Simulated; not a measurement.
# Electron–phonon scattering in VMo2 in the C11b ordering, part 2 of 5

Each step names its level of theory.

So far. Step 2 (Relaxing cell and atoms): The largest force is now 4.4e-5 eV/Å and the largest stress component 0.0063 GPa. Step 3 (Relaxing tightly for phonons): The largest force is now 6.0e-5 eV/Å and the largest stress component 1.7e-4 GPa, small enough for phonons.

The structure was built from a prototype and need not be the compound's stable phase.

## Step 4: Phonons: q 2×2×2, k 6×6×6

Level of this step: DFT PBE, scalar-relativistic, plane waves, PAW.

Before any scattering is computed, the phonons show whether the structure is a minimum.

Contents of input.yaml:

```yaml
crystal:
  lattice:
    - [3.1035034862, 0.0, 1.6643e-06]
    - [0.0, 3.1035034862, 1.6643e-06]
    - [1.5517492495, 1.5517492495, 4.6497902327]
  atoms:
    - { symbol: V, position: [0.0, 0.0, 0.0] }
    - { symbol: Mo, position: [0.6654213745, 0.6654213745, 0.669157251] }
    - { symbol: Mo, position: [0.3345786255, 0.3345786255, 0.330842749] }
kpoints:
  mp_grid: { grid: [6, 6, 6] }
hamiltonian:
  xc: pbe
scf:
  occupations: { method: methfessel_paxton, width: 0.2 }
output:
  eigenvalues: true
phonons:
  method: dfpt
  qmesh: [2, 2, 2]
  temperatures: { t_max: 1000, t_step: 50 }
  qpath:
    path:
      - [[0.0, 0.0, 0.0], [0.5, 0.5, 0.5], [0.5, 0.5, 0.75], [0.5, 0.0, 0.5], [0.0, 0.0, 0.0], [0.0, 0.0, 0.5], [0.44431374, 0.0, 0.72215687]]
      - [[0.55568626, 0.0, 0.27784313], [0.0, 0.0, 0.0]]
      - [[0.5, 0.5, 0.5], [0.55568626, 0.44431374, 0.5]]
      - [[0.44431374, 0.44431374, 0.94431374], [0.0, 0.0, 0.5]]
    npoints: 10
```

Run with:

```bash
$ dft run input.yaml --threads 4 --pin off --max-ram 8192MiB --backend cpu --events-out ev --progress --plain --runs-dir out
```

Numbers of over 12 decimals in the logs are rounded to 6 here.

Output:

```text
[...]
Crystal: 3 atoms, lattice volume = 44.786 Å³
Basis set: ecut = 420 eV, 891 PW (Γ), exchange–correlation on 72×72×72 points (8 copies of the dense FFT grid, shifted against one another)
Bands: 25, of which v1, the nominal top of the filled ones, is band 21 counted from 1 (20 counted from 0)
Symmetry: 16 space group operations
k-points: 30 of 216
[...]
SCF iter   1: F=—  HF=-12824.801718 eV  |F-HF|=—  |Δ(HF+E_count)|=         —  Δρ=3.88e-3  dr2=4.37e-3  ethr=1.77e-3  ⟨swp⟩=4.7  Hψ=5662  notcnv=0
automatic band count: the SCF goes on with 29 bands, as 25 were too few: they end inside the smearing window of the response
[...]
SCF iter   2: F=—  HF=-12824.803877 eV  |F-HF|=—  |Δ(HF+E_count)|=   2.16e-3  S|Δr|=    0.00e0  Δρ=2.29e-3  dr2=1.91e-3  ethr=1.07e-5  ⟨swp⟩=2.0  Hψ=1348  notcnv=0
[...]
SCF iter   9: F=-12824.803866 eV  HF=-12824.803866 eV  |F-HF|=0.00e0  |Δ(HF+E_count)|=  3.64e-12  S|Δr|=    0.00e0  Δρ=3.35e-8  dr2=4.81e-13  ethr=1.00e-12  ⟨swp⟩=7.9  Hψ=3453  notcnv=0
SCF 1 converged in 9 iterations: F = -12824.803866 eV  dr2 = 4.81e-13
[...]
phonons: the bands overlap, so this run is a metal and interpolates without the dipole-dipole term. If the crystal is really an insulator or semiconductor, its LO-TO splitting is missing
NSCF: frozen V_eff on 30 k-points
[...]
DFPT response loops at q = (0, 0, 0) (fractional): preconditioner auto → Kerker (q_TF=auto, 2.688 Å⁻¹) (partly filled bands, converged f_vac=0.000); β = 1.00, the filter's whole step (`scf.mixing.beta` (0.50) is not read by the response loops under this deck's `scf.mixing.preconditioner`; to damp them name `kerker` or `kerker_dos`, under which they read `scf.mixing.beta`, and type it under 1.00, their step now; both keys bind the ground state too); Broyden in place of MSR1
[...]
SCF converged after 9 iterations
Stability not checked: this state was not tested for a lower state beside it, because cold or Methfessel-Paxton smearing, or corrected tetrahedra, fill the levels in a way that the test cannot read (fill_not_monotonic; see scf.lower_state_search)
Free energy (F): -12824.803866 eV
[...]
Internal energy: -12824.803132 eV  (E = F + TS)
E sigma→0 (E₀):  -12824.803682 eV
Entropy (-TS):   -0.000734 eV (-0.245 meV/atom)
Fermi energy:    19.419390 eV
[...]
--- Band table (eV; the first three rows and the last of 30) ---
  k-point 0: bands = [... 17 lower, 18.9067, 18.9067, 18.9321, 20.7067, 20.7067, 20.7132, 20.7132, 21.5338, ... 4 higher]
  k-point 1: bands = [... 17 lower, 18.8572, 18.8572, 19.0412, 19.9030, 19.9030, 21.2639, 21.2745, 21.6274, ... 4 higher]
  k-point 2: bands = [... 17 lower, 18.7443, 18.7443, 19.3609, 19.4413, 19.4413, 20.5091, 20.5404, 21.8499, ... 4 higher]
  k-point 29: bands = [... 17 lower, 17.7513, 17.9354, 19.6619, 20.6747, 21.4886, 21.6213, 21.7924, 22.4331, ... 4 higher]
--- Phonons (Γ-DFPT): 4 representative perturbations + reference (Σ response iterations 13) ---
  ASR residual: 1.586e-5 → 0.000e0 eV/Å²; symmetrization residual: 1.070e-5 eV/Å²
  ASR residual per site (eV/Å²): 1.32e-5 1.59e-5 1.59e-5
  Γ frequencies (cm⁻¹): 0.00 0.00 0.00 198.62 198.62 211.33 211.33 265.73 300.30
--- Phonons (arbitrary-q DFPT): 4 irreducible q on the 2×2×2 mesh ---
  q = [0.0000, 0.0000, 0.0000] (star 1, of the zone-centre solve; hermiticity 7.20e-7, symmetrization 3.18e-7): -0.00 -0.00 0.00 198.62 198.62 211.33 211.33 265.73 300.30
  q = [0.0000, 0.0000, -0.5000] (star 1, 4 solved perturbations in 272 linear systems a pass and spin channel, the states on 112 of 216 k-point pairs; hermiticity 2.28e-5, symmetrization 2.09e-5): 95.47 95.47 124.64 124.64 201.64 227.05 273.24 273.24 283.53
[...]
sum rule: each row above includes the acoustic sum rule's correction from the zone centre's row sums; it moved no ω² by more than (0.26 cm⁻¹)²
  mesh force constants: q→R imaginary residual 1.27e-17; ASR residual 1.586e-5 → 0.000e0 eV/Å²; symmetrization residual 1.954e-14 eV/Å²
  interpolated dispersion: 94 rows × 9 modes
  density of states and harmonic sums: on the 22×22×14 q-mesh, interpolated from the force constants of a 2×2×2 supercell (no non-analytic term)
  largest difference from the sums on the solved wave vectors: F 6.35e-2 eV, S 9.58e-5 and C_V 3.23e-5 eV/K
  zero-point energy: 0.117859 eV/cell   skipped modes (ω ≤ 0): 3   left out of the sums: 4.92e-5 of the cell's modes: C_V's classical limit lies that fraction below 3 k_B per atom; for a crystal, a wire or a layer, F and S can be off by more, and a phonons.interpolated_qmesh denser along its periods is the remedy for the sampling
```

Run time: 36 s. Hardware: 4 threads of Intel Xeon 6975P-C (Granite Rapids), shared host; peak memory 0.87 GiB; 2.2 min of CPU time.

Numbers from this step:

| Item | Value |
| --- | --- |
| zero point energy | 0.1179 eV/cell |
| share of imaginary modes in the plain interpolation between solved wavevectors | 0 |
| highest frequency, solved or plainly interpolated | 300.3 cm⁻¹ |
| Debye temperature (second moment) | 403 K |

Solved on the 2×2×2 mesh alone; all other wavevectors are interpolated. Phonon branches along the path, in cm⁻¹:

```
     point  branch 1  branch 2  branch 3  branch 4  branch 5  branch 6  branch 7  branch 8  branch 9
         Γ         0         0         0       199       199       211       211       266       300
   halfway       119       153       184       205       220       232       247       251       272
         X       183       208       210       213       231       250       256       262       267
   halfway       185       208       210       210       233       246       257       263       266
         P       189       205       209       209       239       239       258       265       265
   halfway       176       190       198       198       227       228       252       264       275
         N       156       163       166       192       209       219       259       270       289
   halfway        70        99       171       190       212       220       237       265       282
         Γ         0         0         0       199       199       211       211       266       300
   halfway        59        59       124       156       156       253       253       254       295
         M        96        96       125       125       202       227       273       273       284
   halfway       124       151       156       169       212       220       246       268       288
         S       164       168       174       192       202       218       256       263       294
jump to S0       164       168       174       192       202       218       256       263       294
   halfway        68        93       184       195       214       225       232       264       281
         Γ         0         0         0       199       199       211       211       266       300
 jump to X       183       208       210       213       231       250       256       262       267
   halfway       183       207       209       214       230       248       257       261       267
         R       184       206       207       215       229       245       258       261       267
 jump to G       184       206       207       215       229       245       258       261       267
   halfway       162       173       176       189       215       217       258       261       272
         M        96        96       125       125       202       227       273       273       284
```

The phonon branches as a text plot (rows in cm⁻¹; labels by their first letter):

```
    294 |***               ***   *******    ****    ***
    282 |   **           **   ***       ****    ****           **
    269 |**   **  *************** ***  ******  ****  ************
    257 |  *******************   *   **    * ****  **  ******
    244 |    *********                 *     **  *     **
    231 |   * * ***** ***     ****   *  **  *    ****  ***      *
    219 | ******         ************     ******* **************
    206 |****************  **** **       *** ****** *****  * ****
    194 |**     *    *  *************   *     ** ******  ** *
    181 |     *   *** *****                 *****      ** ***
    169 |      * *       *****  *    * *    ***             **
    156 |    ** *          ***        *    *****   *        ***
    144 |      *             *         *  **   **            * *
    131 |    *                *         *** *   **            * *
    119 |   * *                *      *   **        *          *
    106 |                     *  *        *      **            **
     94 |   **                 **       **                      *
     81 |  *                         * *          *  *
     69 |  **                   * *                *
     56 |                        *    *            **
     44 | **                     ***                  *
     31 | *                         **              **
     19 | *                       **                 **
      6 |*                         **                 *
         Γ         X P      N       Γ   M     S|S    Γ|R|G      M
```

Lowest modes at the softest wavevector of the mesh. Modes at q = (0.000, 0.000, 0.500), with each element's share of the kinetic energy:

```
mode  frequency (cm⁻¹)  V %  Mo %
   1              95.5    0   100
   2              95.5    0   100
   3             124.6   49    51
   4             124.6   49    51
   5             201.6    0   100
   6             227.0    6    94
```

Displacements in mode 1 (95.5 cm⁻¹), the largest set to 1, in the home cell (x, y, z of the real part, then of the imaginary part):
```
V1   0.00  0.00  0.00  0.00  0.00  0.00
Mo2 -0.15 -1.00  0.00  0.12 -0.02  0.00
Mo3 -0.15 -1.00  0.00  0.12 -0.02  0.00
```

Displacements in mode 4 (124.6 cm⁻¹), the largest set to 1, in the home cell (x, y, z of the real part, then of the imaginary part):
```
V1  -0.48  1.00  0.00  0.03  0.01  0.00
Mo2  0.25 -0.52  0.00 -0.02 -0.01  0.00
Mo3 -0.25  0.52  0.00  0.02  0.01  0.00
```

Among the solved wavevectors the lowest mode, translations apart, is 95.5 cm⁻¹, so these are real on this k mesh.

## Step 5: Electron–phonon run: q 2×2×2, k 6×6×6, scattering 8×8×8

The cheapest meshes give a first estimate and the cost of a run.

Changes to input.yaml since step 4:

```diff
@@ -28 +28,5 @@
     npoints: 10
+  electrical_resistivity:
+    mesh: [8, 8, 8]
+    temperatures: [20.0, 50.0, 77.0, 100.0, 150.0, 200.0, 300.0, 400.0, 600.0, 800.0]
+  electron_occupations: "off"
```

Output:

```text
[...]
Crystal: 3 atoms, lattice volume = 44.786 Å³
Basis set: ecut = 420 eV, 891 PW (Γ), exchange–correlation on 72×72×72 points (8 copies of the dense FFT grid, shifted against one another)
Bands: 25, of which v1, the nominal top of the filled ones, is band 21 counted from 1 (20 counted from 0)
Symmetry: 16 space group operations
k-points: 30 of 216
[...]
SCF iter   1: F=—  HF=-12824.801718 eV  |F-HF|=—  |Δ(HF+E_count)|=         —  Δρ=3.88e-3  dr2=4.37e-3  ethr=1.77e-3  ⟨swp⟩=4.7  Hψ=5662  notcnv=0
[...]
SCF iter   9: F=-12824.803866 eV  HF=-12824.803866 eV  |F-HF|=0.00e0  |Δ(HF+E_count)|=  3.64e-12  S|Δr|=    0.00e0  Δρ=3.35e-8  dr2=4.81e-13  ethr=1.00e-12  ⟨swp⟩=7.9  Hψ=3453  notcnv=0
SCF 1 converged in 9 iterations: F = -12824.803866 eV  dr2 = 4.81e-13
[...]
Bands: 29, of which v1, the nominal top of the filled ones, is band 21 counted from 1 (20 counted from 0)
SCF iter   1: F=—  HF=-12824.801718 eV  |F-HF|=—  |Δ(HF+E_count)|=         —  Δρ=3.88e-3  dr2=4.37e-3  ethr=1.77e-3  ⟨swp⟩=4.7  Hψ=3049  notcnv=0
[...]
SCF iter   9: F=-12824.803866 eV  HF=-12824.803866 eV  |F-HF|=1.82e-12  |Δ(HF+E_count)|=  3.64e-12  S|Δr|=    0.00e0  Δρ=3.36e-8  dr2=4.92e-13  ethr=1.00e-12  ⟨swp⟩=2.0  Hψ=1606  notcnv=0
SCF 2 converged in 9 iterations: F = -12824.803866 eV  dr2 = 4.92e-13
[...]
SCF converged after 9 iterations
[...]
Free energy (F): -12824.803866 eV
[...]
Internal energy: -12824.803132 eV  (E = F + TS)
E sigma→0 (E₀):  -12824.803682 eV
Entropy (-TS):   -0.000734 eV (-0.245 meV/atom)
Fermi energy:    19.419390 eV
[...]
--- Band table (eV; the first three rows and the last of 30) ---
  k-point 0: bands = [... 17 lower, 18.9067, 18.9067, 18.9321, 20.7067, 20.7067, 20.7132, 20.7132, 21.5338, ... 4 higher]
  k-point 1: bands = [... 17 lower, 18.8572, 18.8572, 19.0412, 19.9030, 19.9030, 21.2639, 21.2745, 21.6274, ... 4 higher]
  k-point 2: bands = [... 17 lower, 18.7443, 18.7443, 19.3609, 19.4413, 19.4413, 20.5091, 20.5404, 21.8499, ... 4 higher]
  k-point 29: bands = [... 17 lower, 17.7513, 17.9354, 19.6619, 20.6747, 21.4886, 21.6213, 21.7924, 22.4331, ... 4 higher]
[...]
ASR residual: 1.076e-5 → 0.000e0 eV/Å²; symmetrization residual: 6.196e-7 eV/Å²
  ASR residual per site (eV/Å²): 1.08e-5 3.57e-6 3.57e-6
  Γ frequencies (cm⁻¹): 0.00 0.00 0.00 198.62 198.62 211.33 211.33 265.73 300.30
--- Phonons (arbitrary-q DFPT): 4 irreducible q on the 2×2×2 mesh ---
[...]
interpolated dispersion: 94 rows × 9 modes
[...]
--- Electrical resistivity: potentials and phonons of a 2×2×2 supercell ---
  scattering by harmonic phonons alone, with no dipole-dipole term; scattering by other electrons, impurities, surfaces and spin disorder is left out, and so is spin–orbit coupling
  the resistivity is that of a variational response, whose dependence on the energy is improved iteratively
  at the Fermi level of each mesh (of a tensor a third of its trace):
           mesh   spin    states/(eV spin)  plasma energy (eV)         λ      λ_tr    ħω_log (meV)
          8×8×8                     0.7981              7.1719    0.2422    0.2415          24.199
          4×4×4                     0.8378              5.4842    0.2520    0.2590          25.167
  resistivity on the deck's mesh, µΩ·cm:
     T (K)       trace/3  mesh converged            xx            yy            zz    lowest order   relaxation time
     20.00     1.1311e-3              no     1.1113e-3     1.1113e-3     1.1709e-3       4.2843e-3         2.1229e-3
     50.00     7.9356e-2              no     7.9935e-2     7.9936e-2     7.8196e-2       1.2958e-1         8.9887e-2
     77.00     3.8167e-1              no     3.7972e-1     3.7972e-1     3.8559e-1       5.0030e-1         4.1003e-1
    100.00     7.9420e-1              no     7.8490e-1     7.8490e-1     8.1280e-1       9.4756e-1         8.4205e-1
    150.00      1.8715e0              no      1.8369e0      1.8369e0      1.9409e0        2.0399e0          1.9639e0
    200.00      2.9601e0              no      2.8970e0      2.8970e0      3.0863e0        3.1366e0          3.0953e0
    300.00      5.0251e0              no      4.9066e0      4.9066e0      5.2620e0        5.2516e0          5.2421e0
    400.00      7.0085e0              no      6.8370e0      6.8371e0      7.3515e0        7.3055e0          7.3055e0
    600.00      1.0913e1              no      1.0637e1      1.0637e1      1.1465e1        1.1366e1          1.1371e1
    800.00      1.4839e1              no      1.4453e1      1.4453e1      1.5609e1        1.5463e1          1.5464e1
  mean free path at 20 K (of a tensor a third of its trace): 162253 nm by what each carries, 66383 by the Fermi surface alone
  Hall coefficient in a weak field at 20 K (a third of the trace): 2.620e-10 m³/C (how far it moves between the two finest meshes is not known); by each state's relaxation time: 1.401e-10 m³/C; by a constant relaxation time: 1.894e-10 m³/C
[...]
the resistivity times a path that all electrons share, by the Fermi surface of the deck's mesh alone (a third of the trace): 7.506e-16 Ω·m²
  not converged in the mesh (λ; λ_tr; the resistivity at 20 K by 62.04 %; the resistivity at 50 K by 40.18 %; the resistivity at 77 K by 70.35 %; the resistivity at 100 K by 82.69 %; the resistivity at 150 K by 94.65 %; the resistivity at 200 K by 98.89 %; the resistivity at 300 K by 101.58 %; the resistivity at 400 K by 102.68 %; the resistivity at 600 K by 105.04 %; the resistivity at 800 K by 107.18 %): between ne [...]
  vibrations of 8 cells: unjudged by the run; compare a larger repeat
  the changes of the potential over all sites missed a rigid shift's by 0.00 % (the site terms' by 0.01 %)
  between the force constants' wavevectors the phonons are obtained by Fourier interpolation alone: phonons.electron_occupations is off
```

It took 75 s on 4 threads; peak memory 0.87 GiB.

Numbers from this step:

- resistivity at 300 K: 5.025 μΩ cm, mean of the axes
- coupling constant λ: 0.2422
- density of states at the Fermi level: 0.7981 states/eV a spin and cell
- log mean phonon energy ħω_log: 24.2 meV
- transport coupling constant λ_tr: 0.2419, 0.2419, 0.2408 (xx, yy, zz)
- Drude plasma energy: 7.27, 7.27, 6.972 eV (xx, yy, zz)
- resistivity times mean free path: 7.446, 7.446, 7.628 × 10⁻¹⁶ Ω m² (xx, yy, zz)
- second-moment phonon energy ħω₂: 26.58 meV, from the broadened α²F curve

Phonon-limited, linearised Boltzmann equation on a 8x8x8 mesh. Table of resistivity by temperature; values in μΩ cm:

```
temperature (K)  along x  along z
             20  0.00111  0.00117
             50   0.0799   0.0782
             77    0.380    0.386
            100    0.785    0.813
            150     1.84     1.94
            200     2.90     3.09
            300     4.91     5.26
            400     6.84     7.35
            600     10.6     11.5
            800     14.4     15.6
```

By its own test the run is not converged in the mesh. λ = 0.242 and 5.03 μΩ cm at 300 K. The run's own test puts 102 % between its two finest meshes on the component of the resistivity at 300 K that moves most, so it is not converged.

## Step 6: Coupling and resistivity: q 2×2×2, k 8×8×8, scattering 12×12×12

The next rung changes the k mesh of the density and its response; the scattering mesh, which samples the Fermi surface.

Changes to input.yaml since step 5:

```diff
@@ -10,3 +10,3 @@
 kpoints:
-  mp_grid: { grid: [6, 6, 6] }
+  mp_grid: { grid: [8, 8, 8] }
 hamiltonian:
@@ -29,4 +29,3 @@
   electrical_resistivity:
-    mesh: [8, 8, 8]
+    mesh: [12, 12, 12]
     temperatures: [20.0, 50.0, 77.0, 100.0, 150.0, 200.0, 300.0, 400.0, 600.0, 800.0]
-  electron_occupations: "off"
```

Output:

```text
[...]
Crystal: 3 atoms, lattice volume = 44.786 Å³
Basis set: ecut = 420 eV, 891 PW (Γ), exchange–correlation on 72×72×72 points (8 copies of the dense FFT grid, shifted against one another)
Bands: 25, of which v1, the nominal top of the filled ones, is band 21 counted from 1 (20 counted from 0)
Symmetry: 16 space group operations
k-points: 59 of 512
[...]
400.00      7.2942e0              no      7.0100e0      7.0100e0      7.8627e0        7.6250e0          7.6171e0
    600.00      1.1264e1              no      1.0810e1      1.0810e1      1.2172e1        1.1776e1          1.1754e1
    800.00      1.5250e1              no      1.4623e1      1.4623e1      1.6504e1        1.5962e1          1.5905e1
[...]
vibrations of 8 cells: unjudged by the run; compare a larger repeat
[...]
[key lines of the parts left out:]
SCF converged after 8 iterations
Free energy (F): -12824.808570 eV
Fermi energy:    19.562091 eV
```

It took 2.7 min on 4 threads; peak memory 1.4 GiB; 9.6 min of CPU time.

Numbers from this step:

```
zero point energy                                 : 0.1168 eV/cell
highest frequency, solved or plainly interpolated : 294.3 cm⁻¹
Debye temperature (second moment)                 : 400 K
resistivity at 300 K                              : 5.263 μΩ cm, mean of the axes
coupling constant λ                               : 0.2397
density of states at the Fermi level              : 0.766 states/eV a spin and cell
log mean phonon energy ħω_log                     : 24.19 meV
transport coupling constant λ_tr                  : 0.2384, 0.2384, 0.238 (xx, yy, zz)
Drude plasma energy                               : 7.161, 7.161, 6.723 eV (xx, yy, zz)
resistivity times mean free path                  : 7.601, 7.601, 8.276 × 10⁻¹⁶ Ω m² (xx, yy, zz)
second-moment phonon energy ħω₂                   : 26.45 meV, from the broadened α²F curve
```

Phonon-limited, linearised Boltzmann equation on a 12x12x12 mesh. The resistivity by temperature; values in μΩ cm:

```
temperature (K)  along x  along z
             20  0.00104  0.00126
             50   0.0802   0.0864
             77    0.393    0.428
            100     0.82    0.900
            150     1.92     2.13
            200     3.01     3.35
            300     5.06     5.66
            400     7.01     7.86
            600     10.8     12.2
            800     14.6     16.5
```

By its own test the run is not converged in the mesh. λ = 0.240 and 5.26 μΩ cm at 300 K, against 0.242 and 5.03 in the run with q 2×2×2, k 6×6×6, scattering 8×8×8 (-1.0 % and +4.7 %). The run's own test puts 37 % between its two finest meshes on the component of the resistivity at 300 K that moves most, more than that change. By the run's own test λ moves by 18 % between its two finest scattering meshes.

(Part 2 of 5 ends here.)

[Logs are printed without paths, hosts, clocks, repeated set-up lines and the standing remarks that a program may print on its own settings, such as how far it seeks lower states.]

[Hosts, paths, dates, database ids (printed as entryN), source tags and the programs' standing remarks are cut or masked in the printed files.]
